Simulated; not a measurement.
## One crystal, many levels of theory: SnI2 (1T monolayer)

Wanted: a ladder of band gaps for SnI2 (1T monolayer), from density functionals to G0W0.

Main program and level: unnamed code; density functionals, hybrids and G0W0, plane waves, PAW.

## Step 1: The starting structure

The cell holds 3 atoms: 1 Sn and 2 I. Cell: a = 4.575 Å, b = 4.575 Å, c = 30.600 Å, α = 90.0°, β = 90.0°, γ = 120.0°. Vacuum lies along c.

The structure was relaxed with PBE. The runs that relaxed it are not among those shown. Spin-orbit coupling is left out unless a step names it. The default PAW set here is soft_2. Its files were made with PBE. The Coulomb interaction is cut off across the vacuum.

## Step 2: PBE on the 6×6×1 mesh

Levels along a band path and on the mesh show where this functional puts the band edges.

This step: DFT, PBE, plane waves, PAW.

Contents of input.yaml:

```yaml
crystal:
  lattice:
    - [4.575192308, 0.0, 0.0]
    - [-2.287596154, 3.962232766, 0.0]
    - [0.0, 0.0, 30.6]
  atoms:
    - { symbol: Sn, position: [0.0, 0.0, 0.5] }
    - { symbol: I, position: [0.3333333333, 0.6666666667, 0.5603230293] }
    - { symbol: I, position: [0.6666666667, 0.3333333333, 0.4396769707] }
  periodic: [true, true, false]
kpoints:
  mp_grid: { grid: [6, 6, 1] }
  band_path:
    path:
      - [0, 0, 0]
      - [0.5, 0, 0]
      - [0.3333333333333, 0.3333333333333, 0]
      - [0, 0, 0]
    npoints: 10
hamiltonian:
  xc: pbe
scf:
  occupations: { method: fermi_dirac, width: 0.02 }
  n_extra_bands: 5
output:
  eigenvalues: true
  forces: true
  stress: true
  write_density: true
  write_potential: true
  elf: true
  volumetric_format: npy
```

Started as:

```sh
dft run input.yaml --threads 3 --pin off --max-ram 92160MiB --backend cuda --events-out ev --progress --plain --runs-dir out --devices 1 --max-vram 13GiB
```

Numbers of over 12 decimals in the logs are rounded to 6 here.

The program printed:

```text
scf.n_extra_bands = 5 over 24 filled bands (N_el = 48.0): the run solves 29 bands
GPUs: using 1 of 1 available (devices: 1).
Engine: dft, x86_64-unknown-linux-gnu
Pseudopotentials: kind: paw
Pseudopotential: Sn, paw, valence charge 14, recommended cutoff 420 eV (normal), Sn.paw
Pseudopotential: I, paw, valence charge 17, recommended cutoff 420 eV (normal), I.paw
Functional definition: PBE
  parameter kappa = 0.804
  parameter beta = 0.066725
  exchange = pbe_x(kappa = kappa, mu = beta*pi^2/3)
  correlation = pbe_c(beta = beta)
device memory: the entry about to start is reckoned to put 5.9 GiB on a device that reports 51.1 GiB free (of which the cap on the GPU budget leaves the run 13.0 GiB)
GPU FFT provider: cuFFT
GPU libraries: cuBLAS 13.8.2, cuFFT 12.4.0, cuSOLVER 12.3.4
Crystal: 3 atoms, lattice volume = 554.716 Å³
Basis set: ecut = 420 eV, 10873 PW (Γ), exchange–correlation on 64×64×432 points (8 copies of the dense FFT grid, shifted against one another)
Bands: 29, of which v1, the nominal top of the filled ones, is band 24 counted from 1 (23 counted from 0)
Symmetry: 12 space group operations
Space group: P-3m1 (ITA 164), of the structure as read, at distance tolerance 8.2e-5 Å
k-points: 7 of 36
Non-local potential: Sn, projectors of the file, l = 0: 2, l = 1: 2, l = 2: 2, l = 3: 2
Non-local potential: I, projectors of the file, l = 0: 2, l = 1: 2, l = 2: 2, l = 3: 2
PAW form: soft (Blöchl's): semilocal exchange-correlation on the pseudo side does not see the compensation charge
PAW one-centre angular grid: Sn, 590 points (default); XC on 64 Gauss nodes
PAW one-centre angular grid: I, 590 points (default); XC on 64 Gauss nodes
Initial density: superposition of atomic densities (neutral atoms: chi_scale 0, normalization atom), corrected by the library's trained network
Initial wavefunctions: pseudopotential atomic-orbital guess
GPU buffer pool allocated for 221184 grid points (all kernels)
GPU transforms: local potential and band sums: pruned to the plane-wave sphere, on 30×32×216
Functional: x = pbe(κ = 0.804, μ = 0.219515), c = pbe(β = 0.066725)
SCF iter   1: F=—  HF=-21051.621617 eV  |F-HF|=—  |Δ(HF+E_count)|=         —  Δρ=5.68e-4  dr2=5.98e-3  ethr=1.77e-3  ⟨swp⟩=15.6  Hψ=1382  notcnv=0
preconditioner: auto → Resta (q_TF=auto, 1.814 Å⁻¹)  ε∞=1.6  [insulator: Δε(μ)=2.051 eV  Ē_g=8.710 eV  σ=0.020 eV  W_gap=1.00  n_scr=70 (ndim 8)  ℏωp=6.7 eV  f_vac=0.757  D(μ)=0.00/eV (n_scr^D=0)  ε∞_Penn≈1.6  vacuum switching on, ρ_ref=5.5e-3 e/Å³]
SCF iter   2: F=—  HF=-21051.619159 eV  |F-HF|=—  |Δ(HF+E_count)|=   2.46e-3  Δρ=3.17e-4  dr2=4.71e-4  ethr=1.24e-5  ⟨swp⟩=4.0  Hψ=538  notcnv=0  defer=7
SCF iter   3: F=—  HF=-21051.619482 eV  |F-HF|=—  |Δ(HF+E_count)|=   3.23e-4  Δρ=1.31e-4  dr2=1.09e-4  ethr=9.82e-7  ⟨swp⟩=2.1  Hψ=311  notcnv=0  defer=7
SCF iter   4: F=—  HF=-21051.619678 eV  |F-HF|=—  |Δ(HF+E_count)|=   1.97e-4  Δρ=5.89e-5  dr2=1.95e-5  ethr=2.27e-7  ⟨swp⟩=2.0  Hψ=267  notcnv=0  defer=7
SCF iter   5: F=—  HF=-21051.620102 eV  |F-HF|=—  |Δ(HF+E_count)|=   4.24e-4  Δρ=1.35e-5  dr2=1.15e-6  ethr=4.06e-8  ⟨swp⟩=2.4  Hψ=317  notcnv=0  defer=7
SCF iter   6: F=-21051.620105 eV  HF=-21051.620105 eV  |F-HF|=1.78e-8  |Δ(HF+E_count)|=   2.84e-6  Δρ=3.06e-6  dr2=4.98e-8  ethr=2.08e-10  ⟨swp⟩=21.6  Hψ=2110  notcnv=0
SCF 1 converged in 6 iterations: F = -21051.620105 eV  dr2 = 4.98e-8
[...]
device memory: the entry about to start is reckoned to put 4.0 GiB on a device that reports 51.3 GiB free (of which the cap on the GPU budget leaves the run 13.0 GiB)
NSCF: frozen V_eff on 31 k-points
WARN: The output density's exchange-correlation potential varies sharply where the density is thin. Do not read a vacuum level from v_tot or v_xc, or from such a field of the output density. On a cell that repeats whose density bears no net charge and no dipole along the vacuum's axis use v_es (v_loc + v_h of the components); under efield.dipole_correction with no amplitude use v_es + v_field, which holds any externa [...]
SCF converged after 6 iterations
Free energy (F): -21051.620105 eV
Harris-Foulkes:  -21051.620105 eV  (|F-HF|=1.78e-8)
Internal energy: -21051.620105 eV  (E = F + TS)
E sigma→0 (E₀):  -21051.620105 eV
Fermi energy:    -4.971321 eV
--- Per-component energies (eV) ---
  E_band       = -1453.599717
  E_kinetic    = 560.193157
  E_local      = -71560.082703  (includes V_loc(G=0)·N_el)
  E_nonlocal   = -215.227219
  E_hartree    = 35646.388261
  E_xc         = -638.488407
  E_vxc        = -352.173917  (∫ρ·V_xc dr)
  E_paw        = -13763.143276  (= ΣΔE_a)
  E_vpaw       = -1179.091550  (= ΣTr[D̂ρ^β])
  E_aug_tail   = -0.000015  (compensation charges beyond the density's cutoff)
  E_ewald      = 28918.740098
  E_smearing   = -0.000000  (= −TS)
  E_closure    = 0.000000  (closes the sum)
  Σ components = -21051.620105   (vs F -21051.620105, Δ=0.00e0)
--- Forces (eV/Å), atoms counted from 1 ---
  atom   1  Sn    -0.00000000    -0.00000000     0.00000000
  atom   2  I      0.00000000    -0.00000000    -0.00159847
  atom   3  I     -0.00000000     0.00000000     0.00159847
  max |Σ_I F_I| component: 4.63e-18 eV/Å
--- 2D stress c σ (N/m, compression-positive) ---
        0.014229       0.000000       0.000000
        0.000000       0.014229       0.000000
        0.000000       0.000000       0.000000
  P = ½ c Tr σ = 0.0142 N/m
--- Band table (eV; the first three rows and the last of 7) ---
  k-point 0: bands = [... 20 lower, -7.1557, -6.9796, -6.9796, -6.3963, -3.9579, -3.0904, -3.0904, -0.6013, ... 1 higher]
  k-point 1: bands = [... 20 lower, -7.4840, -7.2937, -6.9292, -6.0363, -3.4745, -2.9086, -2.8474, -0.3445, ... 1 higher]
  k-point 2: bands = [... 20 lower, -7.8857, -7.2264, -7.0178, -6.3370, -3.2228, -2.5091, -2.2480, -0.5202, ... 1 higher]
  k-point 6: bands = [... 20 lower, -8.5322, -7.2836, -7.2836, -6.1171, -2.4821, -2.4821, -1.9947, 0.7854, ... 1 higher]
```

It took 7.3 s on 1 × NVIDIA H100 80GB HBM3 (shared by 6 runs) with 3 threads of AMD EPYC 7R13 (Zen 3), shared host; peak memory 1.2 GiB; 8.4 s of CPU time.

Numbers from this step:

| Property | Result |
| --- | --- |
| filled bands | 24 |
| gap | 2.046 eV |
| valence top at | k = (0.133, 0.133, 0.000) |
| conduction bottom at | Γ |
| least direct gap | 2.433 eV |
| cell height | 30.60 Å |
| thickness between outer atoms | 3.692 Å |
| ionisation potential (top face) | 6.004 eV |
| electron affinity (top face) | 3.958 eV |

Over mesh and path the gap is 2.046 eV, from k = (0.133, 0.133, 0.000) to k = Γ. The least direct gap found is 2.433 eV, at k = (0.050, 0.000, 0.000). On the 6×6×1 mesh alone the same run gives 2.075 eV, so that mesh misses an edge of PBE: 2.075 − 2.046 = +0.029 eV. The program's warnings for this run: xc potential rough in thin density.

## Step 3: PBE+SOC on the 6×6×1 mesh

This run has two-component orbitals with spin-orbit coupling.

This step: DFT, PBE with spin-orbit coupling, plane waves, PAW.

Changes to input.yaml since step 2:

```diff
@@ -22,4 +22,7 @@
 scf:
-  occupations: { method: fermi_dirac, width: 0.02 }
-  n_extra_bands: 5
+  occupations: { method: fixed }
+  n_extra_bands: 10
+magnetization:
+  noncollinear: true
+  spin_orbit: true
 output:
@@ -28,5 +31 @@
   stress: true
-  write_density: true
-  write_potential: true
-  elf: true
-  volumetric_format: npy
```

The program printed:

```text
[...]
GPUs: using 1 of 1 available (devices: 1).
[...]
non-collinear run that drives no moment, with spin-orbit: no starting moment large enough to seed its density (crystal.atoms[].spin), no starting occupations that ask for one, no magnetisation constraint and no magnetic field, so the semilocal B_xc is pinned to zero
[...]
GPU FFT provider: cuFFT
GPU libraries: cuBLAS 13.8.2, cuFFT 12.4.0, cuSOLVER 12.3.4
Crystal: 3 atoms, lattice volume = 554.716 Å³
Basis set: ecut = 420 eV, 10873 PW (Γ), exchange–correlation on 64×64×432 points (8 copies of the dense FFT grid, shifted against one another)
Bands: 58, of which v1, the nominal top of the filled ones, is band 48 counted from 1 (47 counted from 0)
Symmetry: 12 space group operations + 12 with time reversal
[...]
k-points: 7 of 36
[...]
Fermi energy:    -5.933829 eV
[...]
--- Forces (eV/Å), atoms counted from 1 ---
  atom   1  Sn    -0.00000000     0.00000000     0.00000000
  atom   2  I     -0.00000000    -0.00000000     0.01614223
  atom   3  I     -0.00000000     0.00000000    -0.01614223
  max |Σ_I F_I| component: 3.47e-18 eV/Å
--- 2D stress c σ (N/m, compression-positive) ---
        0.036325       0.000000       0.000000
        0.000000       0.036325       0.000000
        0.000000       0.000000       0.000000
  P = ½ c Tr σ = 0.0363 N/m
--- Band table (eV; the first three rows and the last of 7) ---
  k-point 0: bands = [... 44 lower, -6.6432, -6.6432, -6.2344, -6.2344, -4.0320, -4.0320, -3.2291, -3.2291, ... 6 higher]
  k-point 1: bands = [... 44 lower, -6.7836, -6.7836, -5.9338, -5.9338, -3.5483, -3.5483, -2.9136, -2.9136, ... 6 higher]
  k-point 2: bands = [... 44 lower, -6.8048, -6.8048, -6.2110, -6.2110, -3.2726, -3.2726, -2.4611, -2.4611, ... 6 higher]
  k-point 6: bands = [... 44 lower, -7.1776, -7.1776, -6.0544, -6.0544, -2.5591, -2.5591, -2.3922, -2.3922, ... 6 higher]
[key lines of the parts left out:]
SCF converged after 8 iterations
Magnetization: |M| = 0.0000 μB,  M = (+0.0000, +0.0000, +0.0000) μB
Free energy (F): -21059.840143 eV
```

It took 12 s on 1 × NVIDIA H100 80GB HBM3 (shared by 6 runs) with 3 threads; peak memory 1.8 GiB.

This step gave:

```yaml
filled_bands: 48
gap: 1.889 eV
valence_top_at: k = (0.100, 0.100, 0.000)
conduction_bottom_at: Γ
least_direct_gap: 2.202 eV
cell_height: 30.60 Å
thickness_between_outer_atoms: 3.692 Å
ionisation_potential_top_face: 5.921 eV
electron_affinity_top_face: 4.032 eV
```

Over mesh and path the gap is 1.889 eV, from k = (0.100, 0.100, 0.000) to k = Γ. The least direct gap found is 2.202 eV, at k = Γ. On the 6×6×1 mesh alone the same run gives 1.902 eV, so that mesh misses an edge of PBE+SOC: 1.902 − 1.889 = +0.013 eV. PBE+SOC against PBE: 1.889 − 2.046 = −0.157 eV. Mesh, set of files and cutoff are the same, but the valence top lies at another k point, so this need not be the shift of one pair of states.

## Step 4: r2SCAN on the 6×6×1 mesh

r2SCAN is a meta-GGA: it depends on the kinetic-energy density as well as on the density and its gradient.

This step: DFT, r2SCAN, plane waves, PAW.

Changes to input.yaml since step 3:

```diff
@@ -14,15 +14,13 @@
     path:
-      - [0, 0, 0]
-      - [0.5, 0, 0]
-      - [0.3333333333333, 0.3333333333333, 0]
-      - [0, 0, 0]
-    npoints: 10
+      - [0.0, 0.0, 0.0]
+      - [0.5, 0.0, 0.0]
+      - [0.3333333333, 0.3333333333, 0.0]
+      - [0.1333333333, 0.1333333333, 0.0]
+      - [0.05, 0.0, 0.0]
+    npoints: 1
 hamiltonian:
-  xc: pbe
+  xc: r2scan
 scf:
   occupations: { method: fixed }
-  n_extra_bands: 10
-magnetization:
-  noncollinear: true
-  spin_orbit: true
+  n_extra_bands: 5
 output:
@@ -31 +29,5 @@
   stress: true
+  write_density: true
+  write_potential: true
+  elf: true
+  volumetric_format: npy
```

The program printed:

```text
[...]
GPUs: using 1 of 1 available (devices: 1).
[...]
GPU FFT provider: cuFFT
GPU libraries: cuBLAS 13.8.2, cuFFT 12.4.0, cuSOLVER 12.3.4
Crystal: 3 atoms, lattice volume = 554.716 Å³
Basis set: ecut = 500 eV, 14145 PW (Γ), exchange–correlation on 144×144×900 points (64 copies of the dense FFT grid, shifted against one another)
[...]
k-point 0: bands = [... 20 lower, -7.5094, -7.3261, -7.3261, -6.5794, -3.8513, -3.0844, -3.0844, -0.1628, ... 1 higher]
  k-point 1: bands = [... 20 lower, -7.8403, -7.6423, -7.2759, -6.2415, -3.3899, -2.8400, -2.8331, 0.0687, ... 1 higher]
  k-point 2: bands = [... 20 lower, -8.2494, -7.5750, -7.3649, -6.5457, -3.1252, -2.4769, -2.1640, -0.3284, ... 1 higher]
  k-point 6: bands = [... 20 lower, -8.8988, -7.6337, -7.6337, -6.3246, -2.3882, -2.3882, -1.9254, 1.0992, ... 1 higher]
[key lines of the parts left out:]
SCF converged after 7 iterations
Free energy (F): -21096.231582 eV
Fermi energy:    -6.241504 eV
P = ½ c Tr σ = -0.3610 N/m
```

Run time: 14 s. Hardware: 1 × NVIDIA H100 80GB HBM3 (shared by 6 runs) with 3 threads; peak memory 1.8 GiB; 13 s of CPU time.

This step gave:

```yaml
gap: 2.360 eV
valence_top_at: k = (0.133, 0.133, 0.000)
conduction_bottom_at: Γ
least_direct_gap: 2.728 eV
ionisation_potential_top_face: 6.211 eV
electron_affinity_top_face: 3.851 eV
```

Over mesh and listed points the gap is 2.360 eV, from k = (0.133, 0.133, 0.000) to k = Γ. The least direct gap found is 2.728 eV, at k = (0.050, 0.000, 0.000). On the 6×6×1 mesh alone the same run gives 2.390 eV, so that mesh misses an edge of r2SCAN: 2.390 − 2.360 = +0.030 eV. r2SCAN against PBE: 2.360 − 2.046 = +0.314 eV. The runs also differ in plane-wave cutoff (420 eV and 500 eV), so how much of this comes from the functional alone is not known. The program's warnings for this run: xc potential rough in thin density.

## Step 5: HSE06 on the 6×6×1 mesh

HSE06 mixes in a quarter of exact exchange at short range.

This step: DFT, HSE06, plane waves, PAW.

Changes to input.yaml since step 4:

```diff
@@ -21,3 +21,3 @@
 hamiltonian:
-  xc: r2scan
+  xc: hse06
 scf:
@@ -25,9 +25,4 @@
   n_extra_bands: 5
+  convergence: { dr2_threshold: 1.0e-10 }
 output:
   eigenvalues: true
-  forces: true
-  stress: true
-  write_density: true
-  write_potential: true
-  elf: true
-  volumetric_format: npy
```

The program printed:

```text
[...]
GPUs: using 1 of 1 available (devices: 1).
[...]
davidson cushion auto → on  (no smearing: the cushion is to keep the highest requested band from converging to the state above it; pin scf.eigensolver.cushion to override)
[...]
GPU FFT provider: cuFFT
GPU libraries: cuBLAS 13.8.2, cuFFT 12.4.0, cuSOLVER 12.3.4
Crystal: 3 atoms, lattice volume = 554.716 Å³
Basis set: ecut = 420 eV, 10873 PW (Γ)
[...]
k-point 0: bands = [... 20 lower, -7.8689, -7.6942, -7.6942, -6.8873, -3.8011, -2.9252, -2.9252, -0.4654, ... 1 higher]
  k-point 1: bands = [... 20 lower, -8.2228, -8.0155, -7.6370, -6.5348, -3.3059, -2.7190, -2.6647, -0.2062, ... 1 higher]
  k-point 2: bands = [... 20 lower, -8.6572, -7.9479, -7.7322, -6.8556, -3.0426, -2.3013, -2.0147, -0.3206, ... 1 higher]
  k-point 6: bands = [... 20 lower, -9.3502, -8.0129, -8.0129, -6.6277, -2.2606, -2.2606, -1.7346, 1.0412, ... 1 higher]
  the weakly bound empty levels are not read free of the cell's end (exact_exchange)
[key lines of the parts left out:]
Free energy (F): -21064.994081 eV
Fermi energy:    -6.534816 eV
```

Wall time 37 s (1 × NVIDIA H100 80GB HBM3 (shared by 6 runs) with 3 threads); peak memory 1.9 GiB.

Numbers from this step:

| Quantity | Value |
| --- | --- |
| gap | 2.703 eV |
| valence top at | k = (0.133, 0.133, 0.000) |
| conduction bottom at | Γ |
| least direct gap | 3.086 eV |
| ionisation potential (top face) | 6.504 eV |
| electron affinity (top face) | 3.801 eV |
| exact-exchange fraction | 0.25 |

Over mesh and listed points the gap is 2.703 eV, from k = (0.133, 0.133, 0.000) to k = Γ. The least direct gap found is 3.086 eV, at k = Γ. On the 6×6×1 mesh alone the same run gives 2.734 eV, so that mesh misses an edge of HSE06: 2.734 − 2.703 = +0.031 eV. HSE06 against PBE: 2.703 − 2.046 = +0.657 eV, with the same mesh, files and cutoff, and both edges at the same k points.

## Step 6: PBE0 on the 6×6×1 mesh

PBE0 mixes in a quarter of exact exchange at all distances.

This step: DFT, PBE0, plane waves, PAW.

Changes to input.yaml since step 5:

```diff
@@ -21,3 +21,3 @@
 hamiltonian:
-  xc: hse06
+  xc: pbe0
 scf:
@@ -25,3 +25,2 @@
   n_extra_bands: 5
-  convergence: { dr2_threshold: 1.0e-10 }
 output:
```

The program printed:

```text
[...]
GPUs: using 1 of 1 available (devices: 1).
[...]
GPU FFT provider: cuFFT
GPU libraries: cuBLAS 13.8.2, cuFFT 12.4.0, cuSOLVER 12.3.4
Crystal: 3 atoms, lattice volume = 554.716 Å³
Basis set: ecut = 420 eV, 10873 PW (Γ)
Bands: 29, of which v1, the nominal top of the filled ones, is band 24 counted from 1 (23 counted from 0)
Symmetry: 12 space group operations
[...]
k-points: 7 of 36
[...]
k-point 0: bands = [... 20 lower, -8.2462, -8.0512, -8.0512, -7.2352, -3.4928, -2.6005, -2.6005, -0.2360, ... 1 higher]
  k-point 1: bands = [... 20 lower, -8.6047, -8.3941, -7.9973, -6.8769, -2.9881, -2.3879, -2.3340, 0.0282, ... 1 higher]
  k-point 2: bands = [... 20 lower, -9.0504, -8.3224, -8.0946, -7.2139, -2.7176, -1.9614, -1.6689, 0.0119, ... 1 higher]
  k-point 6: bands = [... 20 lower, -9.7604, -8.3869, -8.3869, -6.9810, -1.9181, -1.9181, -1.3833, 1.3884, ... 1 higher]
  the weakly bound empty levels are not read free of the cell's end (exact_exchange)
[key lines of the parts left out:]
Free energy (F): -21062.452686 eV
Fermi energy:    -6.876888 eV
```

Run time: 33 s. Hardware: 1 × NVIDIA H100 80GB HBM3 (shared by 6 runs) with 3 threads; peak memory 1.9 GiB; 39 s of CPU time.

This step gave:

- gap: 3.354 eV
- valence top at: k = (0.133, 0.133, 0.000)
- conduction bottom at: Γ
- least direct gap: 3.742 eV
- ionisation potential (top face): 6.847 eV
- electron affinity (top face): 3.493 eV
- exact-exchange fraction: 0.25

Over mesh and listed points the gap is 3.354 eV, from k = (0.133, 0.133, 0.000) to k = Γ. The least direct gap found is 3.742 eV, at k = (0.050, 0.000, 0.000). On the 6×6×1 mesh alone the same run gives 3.384 eV, so that mesh misses an edge of PBE0: 3.384 − 3.354 = +0.030 eV. PBE0 against HSE06: 3.354 − 2.703 = +0.651 eV, with the same mesh, files and cutoff, and both edges at the same k points.

(Part 1 of 2 ends here.)

[Paths, hosts, dates, memory and timing lines, banners, echoed tables and standing remarks are left out of the program output.]

[Logs are printed without paths, hosts, clocks, repeated set-up lines and the standing remarks that a program may print on its own settings, such as how far it seeks lower states.]

[Runs of the session that timed out or met a known fault of the program may be left out.]

[Cells called generated may have been cut or substituted from an entry of the Crystallography Open Database or the Materials Project.]

[Hosts, paths, dates, database ids (printed as entryN), source tags and the programs' standing remarks are cut or masked in the printed files.]
